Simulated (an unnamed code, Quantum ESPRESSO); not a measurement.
# 1T-PtSSe, 1 layer: the energy at a withheld member of a series

How the rows were computed: Quantum ESPRESSO 7.5, PBE, GBRV ultrasoft. Cell and atoms are first relaxed; each strained cell is then held and the atoms relax in it. A periodic run with 15 Å of vacuum in the starting cell and a dipole correction gives the vacuum levels, and bands follow along a path. The series steps biaxial strain. Energies count from the lowest.

| biaxial strain | energy (eV) |
| --- | --- |
| -4 % | 0.1187 |
| -3 % | 0.0666 |
| -1 % | 0.0075 |
| 0 % | 0.0000 |
| 1 % | 0.0066 |
| 2 % | 0.0270 |
| 3 % | 0.0603 |
| 4 % | 0.1062 |

One more run was made and is withheld. What is the energy at −2 %?

By hand: The rows at -3 % and -1 % give a slope of (0.0075 − (0.0666))/(−1 − (−3)) = −0.02955, so a straight line gives 0.0370 eV. A parabola through these and the row at -4 % gives 0.0295 eV.

What the calculation gave: 0.0296 eV. The line misses by +0.0074 and the parabola by −0.0001 eV. The parabola does better.

Caveats: Semilocal gaps are too small; the 1×1 cell can't ripple over many cells under compression as a free sheet would. No spin-orbit coupling.

Measured cost of this study's runs, whether or not they are used above (PBE, PtSeS, 3 atoms), all on 8 MPI ranks of Arm Neoverse V1, shared host:

| program | run | k-mesh | cutoff | runs | wall time |
| --- | --- | --- | --- | --- | --- |
| Quantum ESPRESSO's pw.x | relaxation of atoms | 12×12×1 | 50 Ry | 9 | 15 to 95 s each |
| Quantum ESPRESSO's pw.x | SCF | 12×12×1 | 40 Ry | 9 | 28 to 35 s each |
| Quantum ESPRESSO's pp.x | post-processing | – | – | 9 | 1 s each |
| Quantum ESPRESSO's pw.x | bands at fixed density | – | 40 Ry | 9 | 16 to 18 s each |

Each time is that of one step. Some steps read the files of earlier runs, which need not all be listed here.
